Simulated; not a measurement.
# How fast states decay through Ag3BrCl2

Aim: relax a made-up compound, Ag3BrCl2, and see how good a tunnel barrier it would be. It is built by putting Ag for Na in the Na3BrCl2 structure of space group P-3m1, with the volume rescaled by atomic radii. The parent structure comes from the Materials Project.

Program: an electronic-structure code. Level of theory: LDA DFT, plane waves, PAW files, in the first sound run; inputs show where later runs differ. Results are calculated unless marked as measured.

This is a report of a sequence of runs, with most program output left out.

The structure was built from a prototype and need not be the compound's stable phase.

## (1) Set-up

It takes space group P-3m1 (No. 164, trigonal). Conventional cell: a = 3.828 Å, b = 3.828 Å, c = 9.380 Å, α = 90.00°, β = 90.00°, γ = 120.00°. Nearest to Ag lie 6 Cl at 2.68 Å. Ag has 3 Cl at 2.68 Å and 3 Br at 2.77 Å nearest. Nearest to Br lie 6 Ag at 2.77 Å. Cl has 6 Ag at 2.68 Å nearest. It derives from Na3BrCl2. Ag for Na in the Na3BrCl2 structure of space group P-3m1. Farther neighbours and most contacts between anions are not listed.

## (2) Relaxing the new crystal

The substituted atoms don't fit the parent's cell, so cell and atoms relax together. A small smearing keeps the run stable in case the gap closes on the way.

Contents of input.yaml:

```yaml
crystal:
  lattice:
    - [3.8277312026, 0.0, 0.0]
    - [-1.9138656013, 3.3149124603, 0.0]
    - [0.0, 0.0, 9.3800538045]
  atoms:
    - { symbol: Ag, position: [0.0, 0.0, 0.5] }
    - { symbol: Ag, position: [0.3333333333, 0.6666666667, 0.17809299] }
    - { symbol: Ag, position: [0.6666666667, 0.3333333333, 0.82190701] }
    - { symbol: Br, position: [0.0, 0.0, 0.0] }
    - { symbol: Cl, position: [0.3333333333, 0.6666666667, 0.66105673] }
    - { symbol: Cl, position: [0.6666666667, 0.3333333333, 0.33894327] }
kpoints:
  mp_grid: { grid: [6, 6, 4] }
scf:
  occupations: { method: gaussian, width: 0.03 }
hamiltonian:
  xc: lda
output:
  forces: true
  stress: true
relax:
  f_tol: 0.02
  max_steps: 60
  cell: {}
```

Launch:

```bash
> dft run input.yaml --threads 2 --pin off --max-ram 4096MiB --backend cpu --events-out ev --progress --plain --runs-dir out
```

Elapsed: 12 s, on 2 threads of AMD EPYC 7R43, shared host; peak memory 0.51 GiB.

The steps of the relaxation:

```tsv
step	energy less that of the first step (eV)	largest force component (eV/Å)	pressure (GPa)	volume (Å³)
1	0.0000	0.0526	0.67	119.02
2	-0.0029	0.0294	-0.19	120.53
3	-0.0035	0.0086	-0.03	120.25
4	-0.0036	0.0042	0.01	120.16
5	-0.0037	0.0047	0.01	120.16
6*	-0.0038	0.0047	0.01	120.16
```

Relaxation steps marked * repeat the geometry before them on a plane-wave basis chosen anew for their cell, so energy and pressure can jump there.

Forces are held to the 12 operations that the run works with; a distortion that breaks them can't arise in this run.

```tsv
conventional cell, symmetrised	before	after	change
a (Å)	3.828	3.857	+0.8 %
b (Å)	3.828	3.857	+0.8 %
c (Å)	9.380	9.327	-0.6 %
volume (Å³/atom)	19.84	20.03	+1.0 %
```

The relaxed structure:

```xyz
6
Lattice="3.8570 0.0000 0.0000 -1.9285 3.3403 0.0000 0.0000 0.0000 9.3270" Properties=species:S:1:pos:R:3 pbc="T T T"
Ag    0.0000    0.0000    4.6635
Ag    0.0000    2.2268    1.6542
Ag    1.9285    1.1134    7.6728
Br    0.0000    0.0000    0.0000
Cl    0.0000    2.2268    6.1569
Cl    1.9285    1.1134    3.1701
```

This step gave:

| Property | Result |
| --- | --- |
| free energy | -27158.3098 eV |
| Fermi energy | 9.857 eV |
| pressure | 0.01158 GPa |

The largest force component on a free atom ends at 0.0047 eV/Å.

## (3) Band edges

The energy window and the wavevectors of the next steps follow from the band edges, so these are searched first, off the mesh as well.

Contents of input.yaml:

```yaml
crystal:
  lattice:
    - [3.8570024835, 0.0, 0.0]
    - [-1.9285012417, 3.3402621331, 0.0]
    - [0.0, 0.0, 9.3269760717]
  atoms:
    - { symbol: Ag, position: [0.0, 0.0, 0.5] }
    - { symbol: Ag, position: [0.3333333333, 0.6666666667, 0.1773534083] }
    - { symbol: Ag, position: [0.6666666667, 0.3333333333, 0.8226465917] }
    - { symbol: Br, position: [0.0, 0.0, 0.0] }
    - { symbol: Cl, position: [0.3333333333, 0.6666666667, 0.6601125201] }
    - { symbol: Cl, position: [0.6666666667, 0.3333333333, 0.3398874799] }
kpoints:
  mp_grid: { grid: [8, 8, 4] }
  band_path: { path: [VBM, CBM], npoints: 30 }
scf:
  occupations: { method: fixed }
hamiltonian:
  xc: lda
output:
  eigenvalues: true
  write_potential: true
  write_density: true
  volumetric_format: npy
  elf: true
```

Wall time 18 s (2 threads); peak memory 0.5 GiB.

Numbers from this step:

* free energy: -27158.3122 eV
* Fermi energy: 9.613 eV
* gap on the k-mesh: 0.4870 eV
* gap on path: 0.4870 eV, by band count; negative where bands overlap
* direct gap on path: 0.8411 eV
* edge places on path: 0, 0.3368 1/A along the path

The electronic bands at the labelled points (eV, zero at the Fermi level (highest filled level under fixed occupations); v1 is the highest filled band, c1 the lowest empty one):

```tsv
point	v4	v3	v2	v1	c1	c2	c3	c4
VBM	-1.40	-1.40	0.00	0.00	1.82	1.84	3.46	6.79
halfway	-0.98	-0.98	-0.12	-0.12	0.92	2.75	3.49	6.89
CBM	-0.60	-0.60	-0.36	-0.36	0.49	3.27	3.43	6.84
```

Electrostatic potential energy in the ac plane at fractional y = 0.000, with atoms of Ag and Br within 0.2 Å of it. With pseudopotentials it is smooth inside the atoms' cores, unlike the true potential.

Values in eV, 24 rows by 14 columns, each cell a mean:
```
-49 -49 -36  -4   9  13  14  14  13  12   7 -12 -44 -49
-34 -25  -5   7  11  12  13  13  13  12  10   5 -12 -28
  6   7  10  11  12  11  11  10  11  12  12  11   9   7
 13  13  13  13  12  10   9   8   9  11  12  13  13  13
 14  14  14  13  12  10   9   8   9  11  12  13  14  14
 14  14  14  13  12  11  10  10  10  12  13  14  14  14
 14  14  14  14  13  12  11  11  11  12  13  14  14  14
 13  14  14  13  13  12  11  10  11  12  13  14  14  13
 10  10  12  12  13  12  11  11  11  12  13  12  11  10
 -6  -4   3   9  12  13  13  12  13  12  11   8   1  -5
-25 -21 -12   1   9  12  13  14  13  12   8  -3 -16 -23
-34 -30 -20  -6   7  12  13  14  13  11   4 -11 -24 -31
-31 -27 -17  -4   8  12  13  14  13  11   6  -8 -21 -28
-16 -13  -4   6  11  13  13  13  13  12  10   3  -8 -14
  4   6   9  11  12  12  12  12  12  12  12  11   8   5
 12  13  13  13  13  12  11  10  11  12  13  13  13  12
 14  14  14  14  13  12  11  10  11  12  13  14  14  14
 14  14  14  14  13  12  11  10  11  12  13  14  14  14
 14  14  14  13  12  11   9   9  10  11  12  13  14  14
 14  14  13  13  12  10   8   7   9  11  12  13  14  14
 11  11  12  12  12  11  10   9  10  11  12  12  12  11
 -9  -4   5  10  12  12  12  12  12  12  11   9   3  -5
-49 -44 -22   2  10  13  13  13  13  12   9  -3 -31 -46
-49 -49 -43  -9   8  13  14  14  14  12   6 -18 -49 -49
```
Columns run along a (3.9 Å; values clipped at the 3rd and 97th percentile), rows up along c (9.3 Å). Atoms in or near the plane, at fractional coordinates: Ag at (0.00, 0.50), Br at (0.00, 0.00).

ELF in the ac plane at fractional y = 0.000, with atoms of Ag and Br within 0.2 Å of it. It is the smooth field of the valence electrons, not physical close to the nuclei.

Ten even steps from '_' (0.01) to '@' (0.85), each cell a mean:
```
__--%%@@##--..__..++%%@@##::
%%@@@@%%==........::**%%@@@@
%%%%**==............::==##%%
==--::........::........::--
________..............______
________............________
______....::------::..______
______..--++**##**==::..____
........::++######==::......
==--::....--==++==::....----
##**++--..............--++**
@@%%**==::________..::==##%%
%%##++--..________..::==**##
++++--::....----::....::==++
::::....::==**##**--......::
..____..--**######++::..____
______..::==++++++--::..____
________......::......______
________............________
::....__......::......__....
##**==::..............::++**
@@@@%%**--..........--##@@@@
==**@@@@**::..__..--##@@@@++
__..##@@%%==..__..++@@@@++__
```
Columns run along a (3.9 Å), rows up along c (9.3 Å). Atoms in or near the plane, at fractional coordinates: Ag at (0.00, 0.50), Br at (0.00, 0.00).

Valence density in the ac plane at fractional y = 0.000, with atoms of Ag and Br within 0.2 Å of it. It is the smooth field of the valence electrons, not physical close to the nuclei.

Values in e/Å³, 24 rows by 14 columns, each cell a mean:
```
 1  1  1  1  0  0  0  0  0  0  0  1  1  1
 1  1  1  0  0  0  0  0  0  0  0  1  1  1
 0  0  0  0  0  0  0  0  0  0  0  0  0  0
 0  0  0  0  0  0  0  0  0  0  0  0  0  0
 0  0  0  0  0  0  0  0  0  0  0  0  0  0
 0  0  0  0  0  0  0  0  0  0  0  0  0  0
 0  0  0  0  0  0  0  0  0  0  0  0  0  0
 0  0  0  0  0  0  0  0  0  0  0  0  0  0
 0  0  0  0  0  0  0  0  0  0  0  0  0  0
 2  1  1  0  0  0  0  0  0  0  0  0  1  1
 9  7  3  1  0  0  0  0  0  0  0  1  4  7
19 14  6  1  0  0  0  0  0  0  0  2  8 15
15 11  4  1  0  0  0  0  0  0  0  2  6 12
 4  3  1  0  0  0  0  0  0  0  0  1  2  4
 1  0  0  0  0  0  0  0  0  0  0  0  0  0
 0  0  0  0  0  0  0  0  0  0  0  0  0  0
 0  0  0  0  0  0  0  0  0  0  0  0  0  0
 0  0  0  0  0  0  0  0  0  0  0  0  0  0
 0  0  0  0  0  0  0  0  0  0  0  0  0  0
 0  0  0  0  0  0  0  0  0  0  0  0  0  0
 0  0  0  0  0  0  0  0  0  0  0  0  0  0
 1  1  1  0  0  0  0  0  0  0  0  0  1  1
 1  1  1  1  0  0  0  0  0  0  0  1  1  1
 0  1  1  1  0  0  0  0  0  0  0  1  1  0
```
Columns run along a (3.9 Å), rows up along c (9.3 Å). Atoms in or near the plane, at fractional coordinates: Ag at (0.00, 0.50), Br at (0.00, 0.00).

The searched edges give 0.487 eV, as on the mesh.

## (4) Complex bands, plane (001), k-mesh 8×8×4

This step: LDA DFT, plane waves, PAW files; complex bands by layer matching along the plane's normal.

The same crystal is laid in a cell whose first two vectors span the (001) plane (indices of the standard conventional cell, whose axes can be ordered otherwise than in the bulk input). At fixed energy and wavevector in the plane the solver finds all kz, real and complex. A few wavevectors are listed, (0, 0) and (0.5, 0) in units of the plane's reciprocal vectors; the slowest state needn't be among them.

Contents of input.yaml:

```yaml
crystal:
  lattice:
    - [3.857002483, 0.0, 0.0]
    - [1.928501242, 3.340262133, 0.0]
    - [0.0, 0.0, 9.326976072]
  atoms:
    - { symbol: Ag, position: [0.0, 0.0, 0.5] }
    - { symbol: Ag, position: [0.6666666667, 0.6666666667, 0.1773534083] }
    - { symbol: Ag, position: [0.3333333333, 0.3333333333, 0.8226465917] }
    - { symbol: Br, position: [0.0, 0.0, 0.0] }
    - { symbol: Cl, position: [0.6666666667, 0.6666666667, 0.6601125201] }
    - { symbol: Cl, position: [0.3333333333, 0.3333333333, 0.3398874799] }
kpoints:
  mp_grid: { grid: [8, 8, 4] }
scf:
  occupations: { method: fixed }
hamiltonian:
  xc: lda
output:
  eigenvalues: true
  transmission:
    leads: [[0, 0]]
    kpoints: [[0.0, 0.0], [0.5, 0.0]]
    e_range: [-1.0, 1.49]
    de: 0.05
```

Elapsed: 14 s, on 2 threads; peak memory 0.5 GiB.

Numbers from this step:

* level to which the leads are filled: 0.2435 eV from the Fermi level
* decay constant at the filling level, zone centre: 0.1127 Å⁻¹
* decay constant at the filling level, slowest listed point: 0.1127 Å⁻¹

K parallel (0, 0); values up to 1.5 1/Å, a degenerate pair printed once or twice; energies at which all values exceed this have no row. The Im kz of the slowest decaying states by energy, zero at the highest filled level on the SCF mesh:

```tsv
energy (eV)	decay 1 (Å⁻¹)	decay 2 (Å⁻¹)	decay 3 (Å⁻¹)	decay 4 (Å⁻¹)
-1.000	0.220	0.548	0.805	1.07
-0.900	0.218	0.555	0.817	1.07
-0.750	0.213	0.563	0.835	1.07
-0.650	0.209	0.567	0.846	1.07
-0.500	0.0457	0.201	0.571	0.861
-0.400	0.0361	0.194	0.573	0.871
-0.250	0.182	0.575	0.885	1.07
-0.150	0.173	0.576	0.894	1.07
0.000	0.00358	0.155	0.575	0.907
0.100	0.140	0.149	0.575	0.916
0.200	0.123	0.208	0.573	0.924
0.350	0.0870	0.270	0.571	0.936
0.450	0.0459	0.303	0.568	0.944
0.600	0.343	0.564	0.956	1.07
0.700	0.367	0.560	0.964	1.07
0.850	0.397	0.554	0.975	1.07
0.950	0.414	0.550	0.983	1.07
1.100	0.437	0.543	0.995	1.07
1.200	0.451	0.537	1.00	1.07
1.350	0.469	0.528	1.02	1.07
1.450	0.479	0.522	1.02	1.07
```

K parallel (0, 0). Table of Re kz of states that move upwards by energy, zero at the highest filled level on the SCF mesh:

```tsv
energy (eV)	channel 1 (Å⁻¹)	channel 2 (Å⁻¹)
-1.000	-0.175	-0.175
-0.900	-0.142	-0.142
-0.750	-0.0881	-0.0881
-0.650	-0.0455	-0.0455
-0.550	-	-
-0.400	-	-
-0.300	0.0573	0.0573
-0.200	0.116	0.116
-0.050	0.229	0.229
0.000	-	-
0.050	-	-
0.150	-	-
0.300	-	-
0.400	-	-
0.500	0.0276	-
0.650	0.0995	-
0.750	0.128	-
0.850	0.153	-
1.000	0.186	-
1.100	0.206	-
1.200	0.225	-
1.350	0.253	-
1.450	0.271	-
```

K parallel (0.5, 0); values up to 1.5 1/Å, a degenerate pair printed once or twice; energies at which all values exceed this have no row. Im kz of the slowest decaying states against energy, zero at the highest filled level on the SCF mesh:

```tsv
energy (eV)	decay 1 (Å⁻¹)	decay 2 (Å⁻¹)	decay 3 (Å⁻¹)	decay 4 (Å⁻¹)
-1.000	0.415	0.657	1.15	1.27
-0.900	0.0217	0.410	0.672	1.16
-0.750	0.0189	0.0263	0.402	0.693
-0.650	0.0312	0.396	0.707	1.19
-0.500	0.388	0.727	1.20	1.30
-0.400	0.381	0.740	1.21	1.30
-0.250	0.371	0.759	1.22	1.31
-0.150	0.364	0.772	1.23	1.31
0.000	0.0636	0.0798	0.353	0.792
0.100	0.128	0.138	0.344	0.805
0.200	0.159	0.182	0.335	0.819
0.350	0.193	0.231	0.321	0.840
0.450	0.210	0.256	0.310	0.855
0.600	0.230	0.288	0.293	0.878
0.700	0.241	0.280	0.307	0.894
0.850	0.253	0.259	0.331	0.920
0.950	0.243	0.260	0.345	0.939
1.100	0.216	0.268	0.363	0.970
1.200	0.194	0.271	0.374	0.993
1.350	0.155	0.275	0.389	1.03
1.450	0.120	0.276	0.398	1.06
```

At the listed wavevectors the last open channel is at -0.05 eV and the next at +0.50 eV on the grid. At +0.25 eV, the grid energy nearest the filling level (the middle of the gap on the SCF mesh), the slowest state at the listed wavevectors decays with κ = 0.113 Å⁻¹, its amplitude falling by e over 8.9 Å. Through 1 nm of this crystal that state's transmission falls by exp(−2 × 0.113 Å⁻¹ × 10 Å) = 0.10.

## (5) Complex bands, plane (100), k-mesh 8×4×8

The same for the (100) plane, at (0, 0) and (0, -0.5), to see how the decay depends on direction.

Contents of input.yaml:

```yaml
crystal:
  lattice:
    - [3.857002483, 0.0, 0.0]
    - [0.0, 9.326976072, 0.0]
    - [1.928501242, 0.0, 3.340262133]
  atoms:
    - { symbol: Ag, position: [0.0, 0.5, 0.0] }
    - { symbol: Ag, position: [0.3333333333, 0.1773534083, 0.3333333333] }
    - { symbol: Ag, position: [0.6666666667, 0.8226465917, 0.6666666667] }
    - { symbol: Br, position: [0.0, 0.0, 0.0] }
    - { symbol: Cl, position: [0.3333333333, 0.6601125201, 0.3333333333] }
    - { symbol: Cl, position: [0.6666666667, 0.3398874799, 0.6666666667] }
kpoints:
  mp_grid: { grid: [8, 4, 8] }
scf:
  occupations: { method: fixed }
hamiltonian:
  xc: lda
output:
  eigenvalues: true
  transmission:
    leads: [[0, 0]]
    kpoints: [[0.0, 0.0], [0.0, -0.5]]
    e_range: [-1.0, 1.49]
    de: 0.06
```

It took 71 s on 2 threads; peak memory 0.94 GiB; 1.9 min of CPU time.

This step gave:

| Property | Result |
| --- | --- |
| decay constant at the filling level, zone centre | 0.1082 Å⁻¹ |
| decay constant at the filling level, slowest listed point | 0.1082 Å⁻¹ |

K parallel (0, 0); values up to 1.5 1/Å, a degenerate pair printed once or twice; energies at which all values exceed this have no row. The Im kz of the slowest decaying states by energy, zero at the highest filled level on the SCF mesh:

```tsv
energy (eV)	decay 1 (Å⁻¹)	decay 2 (Å⁻¹)	decay 3 (Å⁻¹)	decay 4 (Å⁻¹)
-1.000	0.235	0.548	0.634	0.665
-0.880	0.0394	0.231	0.527	0.644
-0.760	0.0290	0.0464	0.226	0.509
-0.640	0.0629	0.220	0.493	0.659
-0.520	0.0509	0.0552	0.112	0.212
-0.400	0.0471	0.0589	0.175	0.202
-0.280	0.0951	0.190	0.218	0.448
-0.160	0.143	0.173	0.252	0.434
-0.040	0.147	0.154	0.174	0.280
0.020	0.147	0.186	0.212	0.293
0.080	0.139	0.196	0.260	0.305
0.200	0.120	0.212	0.327	0.333
0.380	0.0761	0.232	0.356	0.357
0.500	0.243	0.338	0.372	0.456
0.620	0.251	0.318	0.387	0.494
0.740	0.258	0.298	0.400	0.526
0.860	0.264	0.277	0.412	0.556
0.980	0.255	0.268	0.422	0.582
1.100	0.229	0.271	0.432	0.606
1.220	0.201	0.273	0.440	0.627
1.340	0.166	0.273	0.448	0.643
1.460	0.122	0.273	0.455	0.637
```

K parallel (0, 0). Table of Re kz of states that move upwards by energy, zero at the highest filled level on the SCF mesh:

```tsv
energy (eV)	channel 1 (Å⁻¹)	channel 2 (Å⁻¹)	channel 3 (Å⁻¹)	channel 4 (Å⁻¹)	channel 5 (Å⁻¹)	channel 6 (Å⁻¹)
-1.000	-0.375	-0.214	-0.154	0.495	0.753	0.882
-0.880	-0.338	-0.166	-0.123	0.542	0.828	-
-0.820	-0.319	-0.141	-0.106	0.569	0.872	-
-0.700	-0.920	-0.278	-0.0851	-0.0675	0.634	-
-0.580	-0.233	-	-	-	-	-
-0.520	-0.871	-0.207	-	-	-	-
-0.400	-0.773	-0.136	-	-	-	-
-0.340	-0.724	0.0401	-	-	-	-
-0.220	-0.615	0.146	-	-	-	-
-0.100	-0.425	0.318	-	-	-	-
-0.040	-	-	-	-	-	-
0.020	-	-	-	-	-	-
0.080	-	-	-	-	-	-
0.200	-	-	-	-	-	-
0.260	-	-	-	-	-	-
0.380	-	-	-	-	-	-
0.500	0.0273	-	-	-	-	-
0.560	0.0650	-	-	-	-	-
0.680	0.108	-	-	-	-	-
0.800	0.139	-	-	-	-	-
0.860	0.153	-	-	-	-	-
0.980	0.179	-	-	-	-	-
1.040	0.191	-	-	-	-	-
1.160	0.214	-	-	-	-	-
1.280	0.236	-	-	-	-	-
1.340	0.247	-	-	-	-	-
1.460	0.267	-	-	-	-	-
```

K parallel (0, -0.5); values up to 1.5 1/Å, a degenerate pair printed once or twice; energies at which all values exceed this have no row. Table of Im kz of the slowest decaying states by energy, zero at the highest filled level on the SCF mesh:

```tsv
energy (eV)	decay 1 (Å⁻¹)	decay 2 (Å⁻¹)	decay 3 (Å⁻¹)	decay 4 (Å⁻¹)
-1.000	0.194	0.330	0.556	0.712
-0.820	0.220	0.354	0.568	0.726
-0.640	0.0453	0.238	0.372	0.576
-0.460	0.250	0.385	0.582	0.747
-0.280	0.258	0.394	0.586	0.755
-0.100	0.262	0.399	0.588	0.762
0.020	0.0384	0.0681	0.0990	0.145
0.080	0.0758	0.130	0.135	0.220
0.200	0.117	0.175	0.209	0.262
0.380	0.155	0.223	0.259	0.279
0.560	0.181	0.253	0.259	0.329
0.740	0.198	0.244	0.288	0.368
0.920	0.209	0.233	0.311	0.381
1.100	0.208	0.234	0.332	0.369
1.280	0.187	0.240	0.352	0.353
1.460	0.154	0.163	0.243	0.330
```

At the listed wavevectors the last open channel is at -0.04 eV and the next at +0.50 eV on the grid. At +0.26 eV, the grid energy nearest the filling level (the middle of the gap on the SCF mesh), the slowest state at the listed wavevectors decays with κ = 0.108 Å⁻¹, its amplitude falling by e over 9.2 Å; the first such run, plane (001), gave 0.113 Å⁻¹.

## (6) Band edges at another level, cutoff 1380 eV

This step: LDA DFT, plane waves, JTH PAW files.

The edges again with JTH files, at the same atoms. Against that run the cutoff is 1380 eV against 420.

Contents of input.yaml:

```yaml
crystal:
  lattice:
    - [3.8570024835, 0.0, 0.0]
    - [-1.9285012417, 3.3402621331, 0.0]
    - [0.0, 0.0, 9.3269760717]
  atoms:
    - { symbol: Ag, position: [0.0, 0.0, 0.5] }
    - { symbol: Ag, position: [0.3333333333, 0.6666666667, 0.1773534083] }
    - { symbol: Ag, position: [0.6666666667, 0.3333333333, 0.8226465917] }
    - { symbol: Br, position: [0.0, 0.0, 0.0] }
    - { symbol: Cl, position: [0.3333333333, 0.6666666667, 0.6601125201] }
    - { symbol: Cl, position: [0.6666666667, 0.3333333333, 0.3398874799] }
kpoints:
  mp_grid: { grid: [8, 8, 4] }
  band_path: { path: [VBM, CBM], npoints: 30 }
scf:
  occupations: { method: fixed }
hamiltonian:
  xc: lda
  pseudopotentials: { kind: paw, source: jth }
output:
  eigenvalues: true
```

It took 77 s on 2 threads; peak memory 1.1 GiB; 2.5 min of CPU time.

Numbers from this step:

| Item | Value |
| --- | --- |
| free energy | -18880.4888 eV |
| Fermi energy | 7.964 eV |
| gap on the k-mesh | 0.4809 eV |
| gap on path | 0.4809 eV, by band count; negative where bands overlap |
| direct gap on path | 0.8344 eV |

The electronic bands at the labelled points (eV, zero at the Fermi level (highest filled level under fixed occupations); v1 is the highest filled band, c1 the lowest empty one):

```tsv
point	v4	v3	v2	v1	c1	c2	c3	c4
VBM	-1.39	-1.39	0.00	0.00	1.81	1.84	3.46	6.79
halfway	-0.98	-0.98	-0.12	-0.12	0.91	2.74	3.49	6.89
CBM	-0.60	-0.60	-0.36	-0.36	0.48	3.27	3.42	6.84
```

The searched edges give 0.481 eV, as on the mesh.

(Continued in part 2 of 2.)

[Logs are printed without paths, hosts, clocks, repeated set-up lines and the standing remarks that a program may print on its own settings, such as how far it seeks lower states.]

[Hosts, paths, dates, database ids (printed as entryN), source tags and the programs' standing remarks are cut or masked in the printed files.]
